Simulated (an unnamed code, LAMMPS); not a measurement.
# A ladder of settings on amorphous Si0.7Ge0.3 (120 atoms), part 2 of 3

Aim: see how far forces, energy and pressure of amorphous Si0.7Ge0.3 (120 atoms) move when the settings change, and what each change costs. A setting counts as converged where the r.m.s. difference of forces stays under 1 % of the r.m.s. force.

unnamed code; Kohn-Sham DFT, PBE, PAW (set soft_2), plane waves.

The cell: 84 Si and 36 Ge. The quench rate of 10 K/ps far exceeds what a furnace or splat quench reaches. The network of bonds at the start is that of the classical potential that made the cell. The Brillouin zone is sampled at Γ only, in a cell whose shortest periodic width is 14 Å.

So far. Step 4 (Functional r2SCAN (500 eV)): Forces differ from the reference by 74 meV/Å r.m.s., 35 % of their size; the pressure by -1.7 GPa. It took 3.5 min and 12 cycles; the reference's time can't be set against it, since the two runs asked for unlike analyses.

## Step 5: RPW86 exchange with PBE correlation+rVV10

The model changes to rPW86 exchange with PBE correlation+rVV10: the semilocal functional is swapped along with the treatment of dispersion, so the differences belong to both.

This step: Kohn-Sham DFT, rPW86 exchange with PBE correlation+rVV10, PAW (set soft_2), plane waves (unnamed code).

Input file input.yaml:

```yaml
crystal:
  lattice:
    - [13.7704, 0.0, 0.0]
    - [0.0, 13.7704, 0.0]
    - [0.0, 0.0, 13.7704]
  atoms:
    [... the 120 atom lines of step 3 ...]
kpoints:
  mp_grid: { grid: [1, 1, 1] }
hamiltonian:
  xc: { exchange: rpw86, correlation: pbe }
  dispersion: rvv10
scf:
  occupations: { method: gaussian, width: 0.025 }
output:
  forces: true
  stress: true
  populations: intrinsic
  dos:
    method: { smearing: { sigma: 0.1 } }
    de: 0.1
    projected: { site_lists: { Ge: [Ge], Si: [Si] } }
  eigenvalues: true
```

Launch:

```sh
dft run input.yaml --threads 4 --pin off --max-ram 8192MiB --backend cpu --events-out ev --progress --plain --runs-dir out
```

Numbers of over 12 decimals in the logs are rounded to 6 here.

Output:

```text
[...]
Crystal: 120 atoms, lattice volume = 2611.197 Å³
Basis set: ecut = 420 eV, 50883 PW (Γ), exchange–correlation on 216×216×216 points (8 copies of the dense FFT grid, shifted against one another)
Bands: 540, of which v1, the nominal top of the filled ones, is band 420 counted from 1 (419 counted from 0)
Symmetry: 1 space group operations
[...]
k-points: 1
[...]
rVV10 density: all electrons in the spheres
[...]
SCF iter   1: F=—  HF=-209922.015596 eV  |F-HF|=—  |Δ(HF+E_count)|=         —  Δρ=5.69e-3  dr2=1.76e0  ethr=1.77e-3  ⟨swp⟩=6.0  Hψ=2147  notcnv=0  defer=32
[...]
SCF iter  11: F=—  HF=-209921.556946 eV  |F-HF|=—  |Δ(HF+E_count)|=   8.82e-8  Δρ=2.04e-6  dr2=3.51e-7  ethr=1.62e-10  ⟨swp⟩=2.0  Hψ=712  notcnv=0  defer=113
SCF iter  12: F=-209921.556946 eV  HF=-209921.556946 eV  |F-HF|=5.38e-8  |Δ(HF+E_count)|=   2.60e-8  Δρ=1.02e-6  dr2=7.42e-8  ethr=1.19e-11  ⟨swp⟩=12.0  Hψ=2771  notcnv=0
SCF 1 converged in 12 iterations: F = -209921.556946 eV  dr2 = 7.42e-8
[...]
SCF converged after 12 iterations
Free energy (F): -209921.556946 eV
[...]
Internal energy: -209921.540876 eV  (E = F + TS)
E sigma→0 (E₀):  -209921.548911 eV
Entropy (-TS):   -0.016070 eV (-0.134 meV/atom)
Fermi energy:    6.676282 eV
[...]
Σ components = -209921.556946   (vs F -209921.556946, Δ=0.00e0)
--- Forces (eV/Å), atoms counted from 1 ---
  atom   1  Si    -0.13278966    -0.11574790    -0.00724419
  atom   2  Si     0.04695254     0.12962433    -0.27413528
  atom   3  Si    -0.09231691    -0.11725398     0.10487361
  atom   4  Si     0.05355503    -0.24976902     0.29497311
[...]
atom 120  Ge    -0.27501193     0.13638509    -0.22047639
  max |Σ_I F_I| component: 6.30e-5 eV/Å
--- Stress (GPa, compression-positive) ---
       -0.097457       0.244663       0.271304
        0.244663       0.862622      -0.699484
        0.271304      -0.699484       1.464602
  P = ⅓ Tr σ = 0.7433 GPa (7.433 kbar)
--- Band table (eV) ---
[...]
--- intrinsic populations: 120 sites ---
  site symbol       q [e]
     0     Si      4.0045
     1     Si      3.9640
     2     Si      3.9224
[...]
119     Ge     14.0295
  spilling = -0.000000 (of n_electrons = 840.000000)
```

It took 99 s on 4 threads of Arm Neoverse V1, shared host; peak memory 4.5 GiB; 6.5 min of CPU time.

Keys that differ from the reference: hamiltonian.dispersion = "rvv10", hamiltonian.xc removed, hamiltonian.xc.correlation = "pbe" and hamiltonian.xc.exchange = "rpw86".

Forces differ from the reference by 45 meV/Å r.m.s., 21 % of their size; the pressure by +1.2 GPa.

## Step 6: Support functions medium

With localised support functions most steps grow linearly with size, though the diagonalisation grows faster unless the density matrix is cut; this run measures error and cost at this size.

This step: Kohn-Sham DFT, PBE, PAW (set soft_2), localised support functions (medium) (unnamed code).

input.yaml, the sections that differ from step 5:

```yaml
hamiltonian:
  xc: pbe
scf:
  occupations: { method: gaussian, width: 0.025 }
  eigensolver: { kind: { support_functions: { accuracy: medium } } }
  max_iter: 150
output:
  forces: true
  stress: true
  populations: true
  dos:
    method: { smearing: { sigma: 0.08 } }
    de: 0.1
    projected: { site_lists: { Ge: [Ge], Si: [Si] } }
  eigenvalues: true
# crystal, kpoints: as in step 5
```

Output:

```text
Warning: scf.eigensolver.kind.support_functions: disabling space-group detection — the functions' gradient is summed over unrotated k-points, so no spatial operation reduces the k-mesh or symmetrises the density; time reversal is kept, so that k and −k are solved as one point where they differ and the mesh holds both, and exact exchange and, on two spinor components, a DFT+U term hold to it where the run has them: [...]
settings of this run that can trade accuracy for cost: scf.eigensolver.kind.support_functions [...]
[...]
Crystal: 120 atoms, lattice volume = 2611.197 Å³
Basis set: ecut = 420 eV, 50883 PW (Γ), exchange–correlation on 192×192×192 points (8 copies of the dense FFT grid, shifted against one another)
Bands: 504, of which v1, the nominal top of the filled ones, is band 420 counted from 1 (419 counted from 0)
Symmetry: 1 space group operations
k-points: 1
[...]
SCF iter   1: F=—  HF=-207978.799234 eV  |F-HF|=—  |Δ(HF+E_count)|=         —  Δρ=3.35e-2  dr2=4.34e1  ethr=1.00e-1
[...]
SCF iter  14: F=—  HF=-207998.686716 eV  |F-HF|=—  |Δ(HF+E_count)|=   1.33e-3  Δρ=7.74e-6  dr2=1.72e-6  ethr=8.27e-10  κ⁻¹=7.0e-5(r=7)
SCF iter  15: F=-207998.689050 eV  HF=-207998.689050 eV  |F-HF|=3.54e-7  |Δ(HF+E_count)|=   2.33e-3  Δρ=3.86e-6  dr2=5.04e-7  ethr=2.05e-10
SCF 1 converged in 15 iterations: F = -207998.725589 eV  dr2 = 5.04e-7
[...]
output.dos: on the support functions the solved levels are converged up to 2.091 eV from the Fermi level, so that the curves end at 1.556 eV, below the run's highest bands: a larger scf.n_extra_bands or scf.max_iter (beside forces or a stress its default or more) can extend them
SCF converged after 15 iterations
Stability not checked: this state was not tested for a lower state beside it, because the mixer in use, unlike msr1, does not test its closes by its own steps (another_mixer; see scf.mixing.algorithm and scf.lower_state_search)
Free energy (F): -207998.725589 eV
[...]
Internal energy: -207998.710558 eV  (E = F + TS)
E sigma→0 (E₀):  -207998.718073 eV
Entropy (-TS):   -0.015031 eV (-0.125 meV/atom)
Fermi energy:    6.661796 eV
[...]
Σ components = -207998.725589   (vs F -207998.725589, Δ=0.00e0)
--- Forces (eV/Å), atoms counted from 1 ---
  atom   1  Si    -0.15096698    -0.06108057    -0.05597968
  atom   2  Si     0.05307845     0.12957312    -0.23223791
  atom   3  Si    -0.06923055    -0.07895784     0.09134671
  atom   4  Si    -0.02654660    -0.25012401     0.25064486
[...]
atom 120  Ge    -0.27727667     0.12124292    -0.19645815
  max |Σ_I F_I| component: 2.66e-3 eV/Å
--- Stress (GPa, compression-positive) ---
       -1.257648       0.227909       0.233741
        0.227909      -0.341518      -0.703435
        0.233741      -0.703435       0.321498
  P = ⅓ Tr σ = -0.4259 GPa (-4.259 kbar)
--- Band table (eV) ---
[...]
--- Löwdin populations: 120 sites ---
  site symbol       q [e]
     0     Si      3.9590
     1     Si      3.9331
     2     Si      3.8901
[...]
119     Ge     13.9944
  spilling = 0.005522 (of n_electrons = 840.000000)
[...]
```

Run time: 4.5 min. Hardware: 4 threads; peak memory 4.8 GiB.

The program notes that the band table was not solved further than the SCF left it and it switched symmetry off.

Keys that differ from the reference: support_functions.accuracy = "medium" and scf.max_iter = 150.

Forces differ from the reference by 0.31 meV/Å r.m.s., 0.15 % of their size, well within a tolerance of 1 %; the energy by -0.60 meV/atom. It took 4.5 min and 15 cycles; the reference's time can't be set against it, since the two runs asked for unlike analyses. The two runs also began from different starting densities, which bears on cycles and time.

## Step 7: Functional LDA

LDA has no gradient correction and tends to overbind.

This step: Kohn-Sham DFT, LDA, PAW (set soft_2), plane waves (unnamed code).

input.yaml, the sections that differ from step 6:

```yaml
hamiltonian:
  xc: lda
scf:
  occupations: { method: gaussian, width: 0.025 }
output:
  forces: true
  stress: true
  populations: true
  dos:
    method: { smearing: { sigma: 0.1 } }
    de: 0.1
    projected: { site_lists: { Ge: [Ge], Si: [Si] } }
  eigenvalues: true
# crystal, kpoints: as in step 6
```

Output:

```text
[...]
Crystal: 120 atoms, lattice volume = 2611.197 Å³
Basis set: ecut = 420 eV, 50883 PW (Γ)
Bands: 540, of which v1, the nominal top of the filled ones, is band 420 counted from 1 (419 counted from 0)
Symmetry: 1 space group operations
[...]
k-points: 1
[...]
SCF iter   1: F=—  HF=-202863.414077 eV  |F-HF|=—  |Δ(HF+E_count)|=         —  Δρ=5.19e-3  dr2=1.60e0  ethr=1.77e-3  ⟨swp⟩=6.0  Hψ=2177  notcnv=0  defer=30
[...]
SCF iter  11: F=—  HF=-202863.100250 eV  |F-HF|=—  |Δ(HF+E_count)|=   3.29e-7  Δρ=2.27e-6  dr2=4.47e-7  ethr=2.46e-10  ⟨swp⟩=2.0  Hψ=848  notcnv=0  defer=113
SCF iter  12: F=-202863.100250 eV  HF=-202863.100250 eV  |F-HF|=6.78e-8  |Δ(HF+E_count)|=   5.87e-8  Δρ=9.70e-7  dr2=8.12e-8  ethr=1.19e-11  ⟨swp⟩=13.0  Hψ=2755  notcnv=0
SCF 1 converged in 12 iterations: F = -202863.100250 eV  dr2 = 8.12e-8
[...]
SCF converged after 12 iterations
Free energy (F): -202863.100250 eV
[...]
Internal energy: -202863.082857 eV  (E = F + TS)
E sigma→0 (E₀):  -202863.091553 eV
Entropy (-TS):   -0.017393 eV (-0.145 meV/atom)
Fermi energy:    6.395594 eV
[...]
Σ components = -202863.100250   (vs F -202863.100250, Δ=0.00e0)
--- Forces (eV/Å), atoms counted from 1 ---
  atom   1  Si    -0.06996132    -0.02403447     0.03183075
  atom   2  Si     0.05101979     0.17325906    -0.20662009
  atom   3  Si    -0.03281147    -0.04707583     0.10559509
  atom   4  Si    -0.01802871    -0.24638384     0.28087700
[...]
atom 120  Ge    -0.19175963     0.05202827    -0.16139648
  max |Σ_I F_I| component: 4.63e-5 eV/Å
--- Stress (GPa, compression-positive) ---
       -4.807232       0.216207       0.201450
        0.216207      -3.977510      -0.705164
        0.201450      -0.705164      -3.247722
  P = ⅓ Tr σ = -4.0108 GPa (-40.108 kbar)
--- Band table (eV) ---
[...]
--- Löwdin populations: 120 sites ---
  site symbol       q [e]
     0     Si      3.9530
     1     Si      3.9230
     2     Si      3.8735
[...]
119     Ge     14.0106
  spilling = 0.005363 (of n_electrons = 840.000000)
```

Run time: 68 s. Hardware: 4 threads; peak memory 3.5 GiB; 4.4 min of CPU time.

Forces differ from the reference by 51 meV/Å r.m.s., 24 % of their size; the pressure by -3.6 GPa.

## Step 8: What each setting buys

Each row is set against the plane-wave reference (Kohn-Sham DFT, PBE, PAW (set soft_2), plane waves; r.m.s. force component 0.211 eV/Å). Energies are set beside the reference only for runs with its functional, potentials and electron count. Times are for 4 threads of Arm Neoverse V1, shared host. The reference's time includes grids, which some other runs skip.

| run | Δ force, r.m.s. (meV/Å) | share of r.m.s. force (%) | Δ energy (meV/atom) | Δ pressure (GPa) | cycles | time | host memory (GiB) |
| --- | --- | --- | --- | --- | --- | --- | --- |
| reference | - | - | - | - | 12 | 74 s | 3.8 |
| functional r2SCAN (500 eV) | 73.6 | 34.9 | - | -1.71 | 12 | 3.5 min | 7.6 |
| rPW86 exchange with PBE correlation+rVV10 | 44.9 | 21.3 | - | 1.17 | 12 | 99 s | 4.5 |
| support functions medium | 0.312 | 0.148 | -0.601 | 0.0028 | 15 | 4.5 min | 4.8 |
| functional LDA | 51.1 | 24.2 | - | -3.58 | 12 | 68 s | 3.5 |

## Step 9: What the reference run shows

With the settings judged, the reference run is read for its physics.

Neighbours are counted within 2.83 Å (Si-Si), 2.93 Å (Si-Ge), 2.98 Å (Ge-Ge).

Length of the force by element and coordination:

| element | coordination | atoms | mean length of the force (eV/Å) | spread | least | most |
| --- | --- | --- | --- | --- | --- | --- |
| Ge | all | 36 | 0.309 | 0.137 | 0.0988 | 0.618 |
| Ge | 3 | 1 | 0.426 | 0 | 0.426 | 0.426 |
| Ge | 4 | 29 | 0.305 | 0.141 | 0.0988 | 0.618 |
| Ge | 5 | 6 | 0.309 | 0.117 | 0.165 | 0.511 |
| Si | all | 84 | 0.338 | 0.164 | 0.0915 | 0.817 |
| Si | 4 | 77 | 0.330 | 0.159 | 0.0915 | 0.817 |
| Si | 5 | 7 | 0.429 | 0.188 | 0.137 | 0.664 |

Intrinsic-atomic-orbital charges by element and coordination:

| element | coordination | atoms | mean charge (e) | spread | least | most |
| --- | --- | --- | --- | --- | --- | --- |
| Ge | all | 36 | -0.0531 | 0.0293 | -0.154 | 6.0e-4 |
| Ge | 3 | 1 | -0.154 | 0 | -0.154 | -0.154 |
| Ge | 4 | 29 | -0.0489 | 0.0196 | -0.0803 | 6.0e-4 |
| Ge | 5 | 6 | -0.0561 | 0.0386 | -0.105 | 1.0e-4 |
| Si | all | 84 | 0.0227 | 0.0244 | -0.0311 | 0.104 |
| Si | 4 | 77 | 0.0219 | 0.0231 | -0.0311 | 0.104 |
| Si | 5 | 7 | 0.0323 | 0.0345 | -0.0216 | 0.0903 |

Density of states as counts of states in windows of 1 eV (from the Fermi level), total and the larger projections:

| from (eV) | to (eV) | total | Si p | Ge p | Si s | Ge s |
| --- | --- | --- | --- | --- | --- | --- |
| -18 | -13 | 0.0 | 0.0 | 0.0 | 0.0 | 0.0 |
| -13 | -12 | 2.6 | 0.2 | 0.1 | 1.4 | 1.0 |
| -12 | -11 | 24.7 | 4.2 | 1.8 | 10.8 | 7.6 |
| -11 | -10 | 29.0 | 5.9 | 2.5 | 13.1 | 7.3 |
| -10 | -9 | 38.7 | 8.6 | 3.6 | 17.1 | 9.2 |
| -9 | -8 | 35.2 | 9.4 | 3.8 | 15.4 | 6.4 |
| -8 | -7 | 25.9 | 7.9 | 3.3 | 10.6 | 4.0 |
| -7 | -6 | 33.4 | 12.3 | 4.8 | 11.4 | 4.7 |
| -6 | -5 | 32.6 | 14.5 | 5.3 | 9.4 | 3.1 |
| -5 | -4 | 35.3 | 20.3 | 8.1 | 5.0 | 1.5 |
| -4 | -3 | 64.4 | 42.0 | 16.7 | 3.8 | 1.4 |
| -3 | -2 | 72.0 | 47.0 | 19.8 | 3.1 | 1.2 |
| -2 | -1 | 57.3 | 36.6 | 16.7 | 2.2 | 1.0 |
| -1 | 0 | 29.5 | 16.7 | 8.8 | 2.1 | 1.1 |
| 0 | 1 | 31.3 | 14.9 | 6.3 | 5.1 | 2.9 |
| 1 | 2 | 61.0 | 28.8 | 11.1 | 10.2 | 4.2 |
| 2 | 3 | 74.6 | 35.1 | 14.4 | 9.8 | 3.9 |

Between -26 and -18 eV lie 360 more states.

The levels nearest the highest filled one (over half full), pooled over k-points and spins:

| level less the highest filled one (eV) | occupation |
| --- | --- |
| -0.450 | 2 |
| -0.324 | 2 |
| -0.234 | 2 |
| -0.101 | 2 |
| -0.0303 | 2.00 |
| 0 | 1.75 |
| 0.0418 | 0.228 |
| 0.0608 | 0.023 |
| 0.207 | 0 |
| 0.279 | 0 |
| 0.364 | 0 |
| 0.402 | 0 |

Valence density in the bc plane at fractional x = 0.164, with atoms of Si and Ge within 0.2 Å of it. It is the smooth field of the valence electrons, not physical close to the nuclei.

Ten steps, logarithmic in the rise over the least value, from '0' (0 e/Å³) to '9' (29 e/Å³), each cell a mean:
```
000000111100000011100121111110000000000
000000011100000011111111111111110001111
000001111100000000000000001135642111111
000013432100000000000000000159962111111
000126983110000000000000000124531000000
011124652111111110000000000111110000000
111111111123321111112321111111000000001
111000001135421111126984211111000000111
111000000122211000125873110000000011111
111000001122110000012221000001111112110
221111111111100000122210000001111111111
111111221111110001267521000001122110001
111111111111110001379631100001121100000
011211100000000001123221222111111100000
011110000000000000000112686321111110000
100000000000000000000013797311011112211
100000000000000000000011232100001125642
100000000000000000000011110000001124542
000000000000000011111111110011111111111
000000000011111111111111111111111000000
000001111111111110011100111111110000000
000011111111001111111000111111100000000
000111111110000011221100112211000000000
000001111100000001111111111110000000000
```
Columns run along b (13.8 Å), rows up along c (13.8 Å). Atoms in or near the plane, at fractional coordinates: Si at (0.46, 0.15), Si at (0.97, 0.61), Si at (0.50, 0.98), Si at (0.17, 0.08), Ge at (0.16, 0.80), Ge at (0.55, 0.66), Ge at (0.77, 0.85), Ge at (0.65, 0.36), Ge at (0.52, 0.49).

[end of part 2 of 3]

[Logs are printed without paths, hosts, clocks, repeated set-up lines and the standing remarks that a program may print on its own settings, such as how far it seeks lower states.]

[Hosts, paths, dates, database ids (printed as entryN), source tags and the programs' standing remarks are cut or masked in the printed files.]
